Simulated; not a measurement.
# BaY (built on the sites of a database entry of CaIn): cost and accuracy of phonon frequencies, part 2 of 4

Wanted: the same phonon run on BaY (built on the sites of a database entry of CaIn) at several levels of theory.

DFT PBEsol, scalar-relativistic, plane waves, PAW (the session's first sound run).

So far. Step 3 (Bringing the structure to rest): Little changed from the start: no atom moved by 0.005 Å and no cell edge by 0.1 %.

The structure was built from a prototype and need not be the compound's stable phase.

## (4) Tight relaxation

Phonons need a cell at rest on their own settings, so the relaxation is repeated with tight tolerances on forces and stress, using the mesh and the filling of the phonon run that follows.

input.yaml

```yaml
crystal:
  lattice:
    - [4.311260134, 0.0, 0.0]
    - [0.0, 4.311260134, 0.0]
    - [0.0, 0.0, 4.311260134]
  atoms:
    - { symbol: Ba, position: [0.0, 0.0, 0.0] }
    - { symbol: "Y", position: [0.5, 0.5, 0.5] }
kpoints:
  mp_grid: { grid: [10, 10, 10] }
hamiltonian:
  xc: pbesol
scf:
  occupations: { method: methfessel_paxton, width: 0.2 }
output:
  forces: true
  stress: true
  eigenvalues: true
  write_density: true
  write_potential: true
  elf: true
  volumetric_format: npy
relax:
  adjacent_minimum: "off"
  f_tol: 0.001
  max_steps: 60
  cell: { stress_tol: 0.01 }
```

The run is started by

```console
$ dft run input.yaml --threads 8 --pin off --max-ram 14336MiB --backend cpu --events-out ev --progress --plain --runs-dir out
```

Numbers of over 12 decimals in the logs are rounded to 6 here.

Output:

```text
[...]
Crystal: 2 atoms, lattice volume = 80.133 Å³
Basis set: ecut = 420 eV, 1551 PW (Γ), exchange–correlation on 60×60×60 points (8 copies of the dense FFT grid, shifted against one another)
Bands: 15, of which v1, the nominal top of the filled ones, is band 11 counted from 1 (10 counted from 0)
Symmetry: 48 space group operations
[...]
k-points: 56 of 1000
[...]
k-point 2: bands = [... 7 lower, -4.3176, 5.4270, 7.6471, 7.7437, 10.1073, 10.1073, 10.3689, 11.3721]
  k-point 55: bands = [... 7 lower, -4.6524, 8.4327, 8.4327, 8.4327, 9.3711, 9.3711, 9.3711, 11.5095]
--- Relaxed structure (2 steps of the walk, 2 accepted, 1 SCFs on fresh bases) ---
[...]
cell:  # Å, volume = 80.1035 Å³
    - [4.310726, 0, 0]
    - [0, 4.310726, 0]
    - [0, 0, 4.310726]
  atoms:
    - { symbol: Ba, position: [0, 0, 0] }
    - { symbol: Y, position: [0.5, 0.5, 0.5] }
[key lines of the parts left out:]
SCF converged after 5 iterations
Free energy (F): -9657.046929 eV
Fermi energy:    8.560895 eV
P = ⅓ Tr σ = -0.0066 GPa (-0.066 kbar)
```

Wall time 3.6 s (8 threads of Arm Neoverse N1, shared host); peak memory 0.47 GiB.

Little changed from the start: no atom moved by 0.005 Å and no cell edge by 0.1 %.

Numbers from this step:

* pressure: -0.006573 GPa
* volume per atom: 40.05 Å³

Electrostatic potential energy in the ac plane at fractional y = 0.500, with atoms of Y within 0.2 Å of it. With pseudopotentials it is smooth inside the atoms' cores, unlike the true potential.

Ten even steps from '0' (-50 eV) to '9' (11 eV), each cell a mean:
```
99999999999999
99999999999999
99999988899999
99998766788999
99987532368999
99986200037899
99985100026899
99985100036899
99987311257999
99998755678999
99999888889999
99999999999999
99999999999999
99999999999999
```
Columns run along a (4.3 Å; values clipped at the 3rd and 97th percentile), rows up along c (4.3 Å). Atoms in or near the plane, at fractional coordinates: Y at (0.50, 0.50).

ELF in the ac plane at fractional y = 0.500, with atoms of Y within 0.2 Å of it. It is the smooth field of the valence electrons, not physical close to the nuclei.

Ten even steps from '0' (0.12) to '9' (0.85), each cell a mean:
```
11245777765321
12233333333322
33210011100233
54200256410035
76202799951036
86216998994137
86228974896137
86227987995137
86204899972037
65200478620035
44210022100134
22222222222222
11245666664321
01246888875311
```
Columns run along a (4.3 Å), rows up along c (4.3 Å). Atoms in or near the plane, at fractional coordinates: Y at (0.50, 0.50).

Valence density in the ac plane at fractional y = 0.500, with atoms of Y within 0.2 Å of it. It is the smooth field of the valence electrons, not physical close to the nuclei.

Ten even steps from '0' (0.1 e/Å³) to '9' (3.6 e/Å³), each cell a mean:
```
00000000000000
00000000000000
00000000000000
00000011100000
00000245410000
00002699841000
00002799951000
00002699941000
00001367620000
00000122200000
00000000000000
00000000000000
00000000000000
00000000000000
```
Columns run along a (4.3 Å), rows up along c (4.3 Å). Atoms in or near the plane, at fractional coordinates: Y at (0.50, 0.50).

The forces vanish by symmetry and the pressure is -0.007 GPa, within the tolerances set. The cell now holds 40.05 Å³/atom.

## (5) Phonons at this level, cutoff 420 eV, level PBEsol, PAW

Phonons at the base level, against which the other rungs are read.

input.yaml

```yaml
crystal:
  lattice:
    - [4.3107262876, 0.0, 0.0]
    - [0.0, 4.3107262876, 0.0]
    - [0.0, 0.0, 4.3107262876]
  atoms:
    - { symbol: Ba, position: [0.0, 0.0, 0.0] }
    - { symbol: "Y", position: [0.5, 0.5, 0.5] }
kpoints:
  mp_grid: { grid: [10, 10, 10] }
hamiltonian:
  xc: pbesol
scf:
  occupations: { method: methfessel_paxton, width: 0.2 }
output:
  eigenvalues: true
phonons:
  method: dfpt
  qmesh: [2, 2, 2]
  temperatures: { t_max: 1000, t_step: 50 }
  qpath:
    path:
      - [[0.0, 0.0, 0.0], [0.0, 0.5, 0.0], [0.5, 0.5, 0.0], [0.0, 0.0, 0.0], [0.5, 0.5, 0.5], [0.0, 0.5, 0.0]]
      - [[0.5, 0.5, 0.5], [0.5, 0.5, 0.0]]
    npoints: 10
```

Output:

```text
[...]
Crystal: 2 atoms, lattice volume = 80.103 Å³
Basis set: ecut = 420 eV, 1551 PW (Γ), exchange–correlation on 60×60×60 points (8 copies of the dense FFT grid, shifted against one another)
Bands: 15, of which v1, the nominal top of the filled ones, is band 11 counted from 1 (10 counted from 0)
Symmetry: 48 space group operations
k-points: 56 of 1000
[...]
SCF iter   1: F=—  HF=-9657.049800 eV  |F-HF|=—  |Δ(HF+E_count)|=         —  Δρ=2.97e-3  dr2=9.68e-3  ethr=1.77e-3  ⟨swp⟩=5.7  Hψ=4635  notcnv=0
[...]
SCF iter   8: F=-9657.046929 eV  HF=-9657.046929 eV  |F-HF|=5.46e-12  |Δ(HF+E_count)|=  1.46e-11  S|Δr|=    0.00e0  Δρ=3.39e-8  dr2=9.07e-13  ethr=1.00e-12  ⟨swp⟩=6.0  Hψ=3915  notcnv=0
SCF 1 converged in 8 iterations: F = -9657.046929 eV  dr2 = 9.07e-13
[...]
phonons: the bands overlap, so this run is a metal and interpolates without the dipole-dipole term. If the crystal is really an insulator or semiconductor, its LO-TO splitting is missing
NSCF: frozen V_eff on 56 k-points
WARN: eigensolver did not converge in 2 slots of this pass, the one above among them; of largest residual over every band (k=7): 1 band(s) unlocked (lowest unlocked band 14, counted from 0; max residual 1.54e-5 eV among the unlocked bands, 1.54e-5 eV over every band); of lowest unlocked band (k=7): band 14
[...]
DFPT response loops at q = (0, 0, 0) (fractional): preconditioner auto → Kerker (q_TF=auto, 2.183 Å⁻¹) (partly filled bands, converged f_vac=0.000); β = 1.00, the filter's whole step (`scf.mixing.beta` (0.50) is not read by the response loops under this deck's `scf.mixing.preconditioner`; to damp them name `kerker` or `kerker_dos`, under which they read `scf.mixing.beta`, and type it under 1.00, their step now; both keys bind the ground state too); Broyden in place of MSR1
[...]
SCF converged after 8 iterations
[...]
Free energy (F): -9657.046929 eV
[...]
Internal energy: -9657.039017 eV  (E = F + TS)
E sigma→0 (E₀):  -9657.044951 eV
Entropy (-TS):   -0.007912 eV (-3.956 meV/atom)
Fermi energy:    8.560895 eV
[...]
--- Band table (eV; the first three rows and the last of 56) ---
  k-point 0: bands = [... 7 lower, -4.3238, 4.8992, 7.3853, 7.3853, 10.2075, 10.2075, 10.2075, 12.3041]
  k-point 1: bands = [... 7 lower, -4.3221, 5.0371, 7.4513, 7.4886, 10.1748, 10.1748, 10.2496, 12.0200]
  k-point 2: bands = [... 7 lower, -4.3176, 5.4270, 7.6471, 7.7437, 10.1073, 10.1073, 10.3689, 11.3721]
  k-point 55: bands = [... 7 lower, -4.6524, 8.4327, 8.4327, 8.4327, 9.3711, 9.3711, 9.3711, 11.5095]
--- Phonons (Γ-DFPT): 2 representative perturbations + reference (Σ response iterations 5) ---
  ASR residual: 3.838e-5 → 0.000e0 eV/Å²; symmetrization residual: 1.402e-5 eV/Å²
  ASR residual per site (eV/Å²): 2.83e-6 3.84e-5
  Γ frequencies (cm⁻¹): 0.00 0.00 0.00 102.45 102.45 102.45
--- Phonons (arbitrary-q DFPT): 4 irreducible q on the 2×2×2 mesh ---
  q = [0.0000, 0.0000, 0.0000] (star 1, of the zone-centre solve; hermiticity 1.35e-5, symmetrization 1.76e-13): -0.00 0.00 0.00 102.45 102.45 102.45
  q = [0.0000, 0.0000, -0.5000] (star 3, 4 solved perturbations in 684 linear systems a pass and spin channel, the states on 216 of 1000 k-point pairs; hermiticity 4.28e-13, symmetrization 9.76e-13): 51.25 51.25 55.60 60.35 90.42 90.42
[...]
q = [-0.5000, -0.5000, -0.5000] (star 1, 2 solved perturbations on 126 of 1000 k-point pairs; hermiticity 1.70e-12, symmetrization 1.57e-12): 66.91 66.91 66.91 70.20 70.20 70.20
  sum rule: each row above includes the acoustic sum rule's correction from the zone centre's row sums; it moved no ω² by more than (0.34 cm⁻¹)²
  mesh force constants: q→R imaginary residual 2.92e-17; ASR residual 3.838e-5 → 0.000e0 eV/Å²; symmetrization residual 1.221e-15 eV/Å²
  interpolated dispersion: 62 rows × 6 modes
  density of states and harmonic sums: on the 14×14×14 q-mesh, interpolated from the force constants of a 2×2×2 supercell (no non-analytic term)
  largest difference from the sums on the solved wave vectors: F 2.71e-1 eV, S 3.43e-4 and C_V 7.19e-5 eV/K
  zero-point energy: 0.023273 eV/cell   skipped modes (ω ≤ 0): 38, of them read as no rigid motion or as one in doubt: 35 (2.908e-1 modes/cell left out, lowest -20.59 cm⁻¹)   left out of the sums: 4.87e-2 of the cell's modes: C_V's classical limit lies that fraction below 3 k_B per atom; for a crystal, a wire or a layer, F and S can be off by more, and a phonons.interpolated_qmesh denser along its periods is the remedy for the sampling
```

Wall time 50 s (8 threads); peak memory 1 GiB.

In the SCF lines HF is the Harris–Foulkes energy and dr2 the Hartree energy of the density residual, in eV; the loop may stop once dr2 is under the threshold and the program's other checks hold. Hψ counts applications of the Hamiltonian.

Numbers from this step:

```
sum-rule residual before enforcement                    : 3.84e-5 eV/Å²
lowest frequency on the path                            : -20.56 cm⁻¹
point group                                             : m-3m
highest frequency on the path or at a solved wavevector : 102.5 cm⁻¹
highest optical mode at the zone centre (no LO-TO term) : 102.5 cm⁻¹
lowest optical zone-centre mode                         : 102.5 cm⁻¹
lowest mode on the q mesh (acoustic modes at Γ apart)   : -16.83 cm⁻¹
```

Patterns of degenerate modes are one choice out of their space. The modes at Γ (shares of kinetic energy by element, %):

```tsv
mode	frequency (cm⁻¹)	symmetry	Ba %	Y %
1	0.0	acoustic	61	39
2	0.0	acoustic	61	39
3	0.0	acoustic	61	39
4	102.5	T1u	39	61
5	102.5	T1u	39	61
6	102.5	T1u	39	61
```

Displacements in mode 5 (102.5 cm⁻¹), the largest set to 1:
```
Ba1 -0.65  0.00  0.00
Y2   1.00  0.00  0.00
```

Interpolated from a 2×2×2 q mesh, rough between the solved points. Phonon branches along the path, in cm⁻¹:

```tsv
point	branch 1	branch 2	branch 3	branch 4	branch 5	branch 6
Γ	0	0	0	102	102	102
halfway	26	35	35	89	97	97
X	51	51	56	60	90	90
halfway	17	40	49	84	92	94
M	-17	-17	46	93	96	96
halfway	-20	42	60	75	95	98
Γ	0	0	0	102	102	102
halfway	33	33	53	83	92	92
R	67	67	67	70	70	70
halfway	22	42	58	82	85	95
X	51	51	56	60	90	90
jump to R	67	67	67	70	70	70
halfway	35	35	58	83	89	89
M	-17	-17	46	93	96	96
```

The phonon branches as a text plot (rows in cm⁻¹):

```
    100 |***                 **********
     95 |   ***    ************ *   *  **           ****      ***
     90 |   *  *******   *     *         ***      **   ***   ***
     85 |    *            *   *      ** *  **    ******    ***
     79 |     *    *       **          *    **   * ** *     *
     74 |         *          *               *  ***       **
     69 |                                     ***      *  *
     64 |      *                             *  ***     * **
     59 |       **           *         *     *  *  **   **  **
     54 |       * *        ** *      ** *   *    *   *****    *
     49 |      ************                **    **   *  * *   **
     44 |     *           ****           ***       ***  *   *
     38 |    **               **    *             *
     33 |   **    * *                   *          *   *     *
     28 |   *                  **
     23 |  *       * *   *      *      *            * *
     18 |                          * **              *        *
     13 | **                     *  *
      8 |**         * *
      2 |*                        **
     -3 |
     -8 |            *  *        *                             *
    -13 |             *        **                               *
    -18 |              ********
         Γ      X      M          Γ            R        X|R     M
```

Acoustic zeros apart, the lowest mode solved is imaginary, 16.8i cm⁻¹, so the energy falls along it.

## (6) Relaxation at the next level, cutoff 420 eV, level LDA, PAW

LDA is the simplest rung. It overbinds, so a smaller cell is to be expected. The cell is relaxed at this level first, starting from the base cell; the level goes from PBEsol, PAW to LDA, PAW.

This step: DFT LDA, scalar-relativistic, plane waves, PAW.

input.yaml, the sections that differ from step 5:

```yaml
hamiltonian:
  xc: lda
output:
  forces: true
  stress: true
  eigenvalues: true
relax:
  adjacent_minimum: "off"
  f_tol: 0.001
  max_steps: 60
  cell: { stress_tol: 0.01 }
# crystal, kpoints, scf: as in step 5
# phonons: removed
```

Output:

```text
[...]
Crystal: 2 atoms, lattice volume = 80.103 Å³
Basis set: ecut = 420 eV, 1551 PW (Γ)
Bands: 15, of which v1, the nominal top of the filled ones, is band 11 counted from 1 (10 counted from 0)
Symmetry: 48 space group operations
[...]
k-points: 56 of 1000
[...]
k-point 2: bands = [... 7 lower, -3.8019, 5.9274, 8.0139, 8.1589, 10.5997, 10.5997, 10.8703, 11.9115]
  k-point 55: bands = [... 7 lower, -4.1998, 8.9256, 8.9256, 8.9256, 9.9452, 9.9452, 9.9452, 12.1650]
--- Relaxed structure (4 steps of the walk, 4 accepted, 1 SCFs on fresh bases) ---
[...]
cell:  # Å, volume = 75.6929 Å³
    - [4.230110, 0, 0]
    - [0, 4.230110, 0]
    - [0, 0, 4.230110]
  atoms:
    - { symbol: Ba, position: [0, 0, 0] }
    - { symbol: Y, position: [0.5, 0.5, 0.5] }
[key lines of the parts left out:]
SCF converged after 6 iterations
Free energy (F): -9524.530276 eV
Fermi energy:    9.028050 eV
P = ⅓ Tr σ = -0.0015 GPa (-0.015 kbar)
```

Run time: 5.1 s. Hardware: 8 threads; peak memory 0.46 GiB.

Relaxation path:

```tsv
step	energy less that of the first step (eV)	largest force component (eV/Å)	pressure (GPa)	volume (Å³)
1	0.0000	0.0000	-1.14	80.10
2	-0.0129	0.0000	-0.56	77.69
3	-0.0165	0.0000	0.05	75.52
4	-0.0165	0.0000	0.00	75.69
5*	-0.0165	0.0000	0.00	75.69
```

Relaxation steps marked * repeat the geometry before them on a plane-wave basis chosen anew for their cell, so energy and pressure can jump there.

The run keeps the 48 symmetry operations that it works with, so distortions that break them were not tested.

```tsv
conventional cell, symmetrised	before	after	change
a (Å)	4.311	4.230	-1.9 %
b (Å)	4.311	4.230	-1.9 %
c (Å)	4.311	4.230	-1.9 %
volume (Å³/atom)	40.05	37.85	-5.5 %
```

The relaxed structure:

```
Ba Y
1.0
     4.23011    0.00000    0.00000
     0.00000    4.23011    0.00000
     0.00000    0.00000    4.23011
Ba Y
1 1
Cartesian
  0.0000 0.0000 0.0000
  2.1151 2.1151 2.1151
```

This step gave:

- pressure: -0.001526 GPa
- volume per atom: 37.85 Å³

The volume is 37.85 Å³/atom, -5.5 % against the base level.

The cell shrank by 5.5 % in volume.

## (7) Phonons at this level, cutoff 420 eV, level LDA, PAW

Phonons at this level's own cell.

input.yaml

```yaml
crystal:
  lattice:
    - [4.2301104429, 0.0, 0.0]
    - [0.0, 4.2301104429, 0.0]
    - [0.0, 0.0, 4.2301104429]
  atoms:
    - { symbol: Ba, position: [0.0, 0.0, 0.0] }
    - { symbol: "Y", position: [0.5, 0.5, 0.5] }
kpoints:
  mp_grid: { grid: [10, 10, 10] }
hamiltonian:
  xc: lda
scf:
  occupations: { method: methfessel_paxton, width: 0.2 }
output:
  eigenvalues: true
phonons:
  method: dfpt
  qmesh: [2, 2, 2]
  temperatures: { t_max: 1000, t_step: 50 }
  qpath:
    path:
      - [[0.0, 0.0, 0.0], [0.0, 0.5, 0.0], [0.5, 0.5, 0.0], [0.0, 0.0, 0.0], [0.5, 0.5, 0.5], [0.0, 0.5, 0.0]]
      - [[0.5, 0.5, 0.5], [0.5, 0.5, 0.0]]
    npoints: 10
```

Output:

```text
[...]
Crystal: 2 atoms, lattice volume = 75.693 Å³
Basis set: ecut = 420 eV, 1419 PW (Γ), exchange–correlation on 60×60×60 points (8 copies of the dense FFT grid, shifted against one another)
Bands: 15, of which v1, the nominal top of the filled ones, is band 11 counted from 1 (10 counted from 0)
Symmetry: 48 space group operations
k-points: 56 of 1000
[...]
k-point 55: bands = [... 7 lower, -4.1998, 8.9256, 8.9256, 8.9256, 9.9452, 9.9452, 9.9452, 12.1650]
[...]
ASR residual: 1.038e-4 → 0.000e0 eV/Å²; symmetrization residual: 9.485e-6 eV/Å²
  ASR residual per site (eV/Å²): 8.64e-6 1.04e-4
  Γ frequencies (cm⁻¹): 0.00 0.00 0.00 100.98 100.98 100.98
--- Phonons (arbitrary-q DFPT): 4 irreducible q on the 2×2×2 mesh ---
[...]
interpolated dispersion: 62 rows × 6 modes
[...]
[key lines of the parts left out:]
SCF converged after 8 iterations
Free energy (F): -9524.530276 eV
Fermi energy:    9.028049 eV
```

Wall time 49 s (8 threads); peak memory 0.96 GiB; 6 min of CPU time.

The highest optical mode at the zone centre (no LO-TO term) is 101.0 cm⁻¹, -1.5 cm⁻¹ against the base run, at a volume -5.5 % from the base. Acoustic zeros apart, the lowest mode solved is imaginary, 22.9i cm⁻¹, so the energy falls along it.

## (8) Relaxation at the next level, cutoff 420 eV, level PBE, PAW

PBE is the common GGA; it tends to give cells a little large. The cell is relaxed at this level first, starting from the base cell; the level goes from PBEsol, PAW to PBE, PAW.

This step: DFT PBE, scalar-relativistic, plane waves, PAW.

input.yaml

```yaml
crystal:
  lattice:
    - [4.3107262876, 0.0, 0.0]
    - [0.0, 4.3107262876, 0.0]
    - [0.0, 0.0, 4.3107262876]
  atoms:
    - { symbol: Ba, position: [0.0, 0.0, 0.0] }
    - { symbol: "Y", position: [0.5, 0.5, 0.5] }
kpoints:
  mp_grid: { grid: [10, 10, 10] }
hamiltonian:
  xc: pbe
scf:
  occupations: { method: methfessel_paxton, width: 0.2 }
output:
  forces: true
  stress: true
  eigenvalues: true
  write_density: true
  write_potential: true
  elf: true
  volumetric_format: npy
relax:
  adjacent_minimum: "off"
  f_tol: 0.001
  max_steps: 60
  cell: { stress_tol: 0.01 }
```

Output:

```text
[...]
Crystal: 2 atoms, lattice volume = 80.103 Å³
Basis set: ecut = 420 eV, 1551 PW (Γ), exchange–correlation on 60×60×60 points (8 copies of the dense FFT grid, shifted against one another)
Bands: 15, of which v1, the nominal top of the filled ones, is band 11 counted from 1 (10 counted from 0)
Symmetry: 48 space group operations
[...]
k-points: 56 of 1000
[...]
k-point 2: bands = [... 7 lower, -5.1052, 4.8100, 7.1469, 7.1908, 9.4146, 9.4146, 9.6573, 10.6330]
  k-point 55: bands = [... 7 lower, -5.3648, 7.8146, 7.8146, 7.8146, 8.6149, 8.6149, 8.6149, 10.5964]
--- Relaxed structure (4 steps of the walk, 4 accepted, 1 SCFs on fresh bases) ---
[...]
cell:  # Å, volume = 86.3150 Å³
    - [4.419387, 0, 0]
    - [0, 4.419387, 0]
    - [0, 0, 4.419387]
  atoms:
    - { symbol: Ba, position: [0, 0, 0] }
    - { symbol: Y, position: [0.5, 0.5, 0.5] }
[key lines of the parts left out:]
SCF converged after 6 iterations
Free energy (F): -9797.537465 eV
Fermi energy:    7.941411 eV
P = ⅓ Tr σ = 0.0019 GPa (0.019 kbar)
```

It took 6.2 s on 8 threads; peak memory 0.49 GiB.

Step by step:

```tsv
step	energy less that of the first step (eV)	largest force component (eV/Å)	pressure (GPa)	volume (Å³)
1	0.0000	0.0000	1.52	80.10
2	-0.0221	0.0000	0.66	83.40
3	-0.0279	0.0000	0.05	86.09
4	-0.0279	0.0000	0.00	86.31
5*	-0.0280	0.0000	0.00	86.31
```

Relaxation steps marked * repeat the geometry before them on a plane-wave basis chosen anew for their cell, so energy and pressure can jump there.

The run keeps the 48 symmetry operations that it works with, so distortions that break them were not tested.

```tsv
conventional cell, symmetrised	before	after	change
a (Å)	4.311	4.419	+2.5 %
b (Å)	4.311	4.419	+2.5 %
c (Å)	4.311	4.419	+2.5 %
volume (Å³/atom)	40.05	43.16	+7.8 %
```

The relaxed structure:

```xyz
2
Lattice="4.4194 0.0000 0.0000 0.0000 4.4194 0.0000 0.0000 0.0000 4.4194" Properties=species:S:1:pos:R:3 pbc="T T T"
Ba    0.0000    0.0000    0.0000
Y     2.2097    2.2097    2.2097
```

The volume is 43.16 Å³/atom, +7.8 % against the base level.

The cell grew by 7.8 % in volume.

(Continued in part 3 of 4.)

[Logs are printed without paths, hosts, clocks, repeated set-up lines and the standing remarks that a program may print on its own settings, such as how far it seeks lower states.]

[Hosts, paths, dates, database ids (printed as entryN), source tags and the programs' standing remarks are cut or masked in the printed files.]
